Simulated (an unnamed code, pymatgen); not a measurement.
# What cell gives these lines?

Radiation: Cu Kα1 X-rays, λ = 1.54056 Å. One phase. It contains As, Ni and Fe.

Simulated with pymatgen: kinematic powder X-ray diffraction, neutral independent atoms without anomalous dispersion, Lorentz-polarisation factor of an unpolarised beam without monochromator; isotropic B of 0.34 Å² (As), 0.39 Å² (Ni) and 0.39 Å² (Fe). In this Laue class inequivalent planes fall at the same angle; a line is named by one strong member, which may differ between radiations. Listed are lines of intensity 0.1 or more between 0° and 95°.

```
2θ (°)      I
29.135    9.8
34.330  100.0
35.972    0.7
46.939   88.6
51.652   62.9
55.184    0.2
60.402    0.9
63.498   15.5
63.614   14.9
64.549    1.1
72.349   21.3
76.277    5.7
78.967    0.5
83.434    0.5
83.644    0.9
86.177   12.8
86.282    6.2
94.379   20.9
```

**Task.** Index the lines, give the cell and say what the absences tell of the space group.

A cell with hexagonal axes accounts for every line: 1/d² = 4(h² + hk + k²)/(3a²) + l²/c². Least squares over the listed lines gives 4/(3a²) = 0.106620 and 1/c² = 0.040174 Å⁻².

| 2θ (°) | 1/d² obs | hkl | 1/d² calc |
| --- | --- | --- | --- |
| 29.135 | 0.10662 | 100 | 0.10662 |
| 34.330 | 0.14680 | 101 | 0.14679 |
| 35.972 | 0.16070 | 002 | 0.16070 |
| 46.939 | 0.26732 | 102 | 0.26732 |
| 51.652 | 0.31986 | 110 | 0.31986 |
| 55.184 | 0.36157 | 003 | 0.36157 |
| 60.402 | 0.42648 | 200 | 0.42648 |
| 63.498 | 0.46666 | 201 | 0.46666 |
| 63.614 | 0.46819 | 103 | 0.46819 |
| 64.549 | 0.48056 | 112 | 0.48056 |
| 72.349 | 0.58718 | 202 | 0.58718 |
| 76.277 | 0.64279 | 004 | 0.64279 |
| 78.967 | 0.68143 | 113 | 0.68143 |
| 83.434 | 0.74634 | 210 | 0.74634 |
| 83.644 | 0.74941 | 014 | 0.74941 |
| 86.177 | 0.78651 | 211 | 0.78652 |
| 86.282 | 0.78805 | 203 | 0.78805 |
| 94.379 | 0.90704 | 212 | 0.90704 |

Cell: a = 3.5363 Å, c = 4.9891 Å; volume 54.0 Å³.

In the true structure no condition holds for general hkl: the lattice is primitive. The space group sets no further condition on zones or rows. Absences alone leave P3, P-3, P312, P321, P3m1, P31m, P-31m, P-3m1, P6, P-6, P6/m, P622, P6mm, P-6m2, P-62m and P6/mmm; intensities must choose among them.

The lines alone don't give the cell's content. In the model, 1 formula unit of FeNiAs2 fills the cell, 13.5 Å³ a site, density 8.13 g/cm³.

The structure behind the pattern is FeNiAs₂ in P-3m1 (no. 164):

```csv
site,atom,x,y,z
2d,As,2/3,1/3,0.7407
1a,Ni,0,0,0
1b,Fe,0,0,1/2
```

The structure is made up (other elements in a known structure type) and was relaxed with DFT (PBEsol) in that symmetry; it need not be stable.

Measured cost of the runs behind these results (FeNiAs2), all on 4 threads of Arm Neoverse V1, shared host:

| program | run | level | atoms | k-mesh | cutoff | wall time |
| --- | --- | --- | --- | --- | --- | --- |
| pymatgen | X-ray powder pattern | – | – | – | – | 1.6 s |
| unnamed code | cell relaxation | PBEsol, spin-polarised | 4 | 8×8×6 | 420 eV | 44 s |

[Logs are printed without paths, hosts, clocks, repeated set-up lines and the standing remarks that a program may print on its own settings, such as how far it seeks lower states.]

[A formula made up here can match a known compound.]
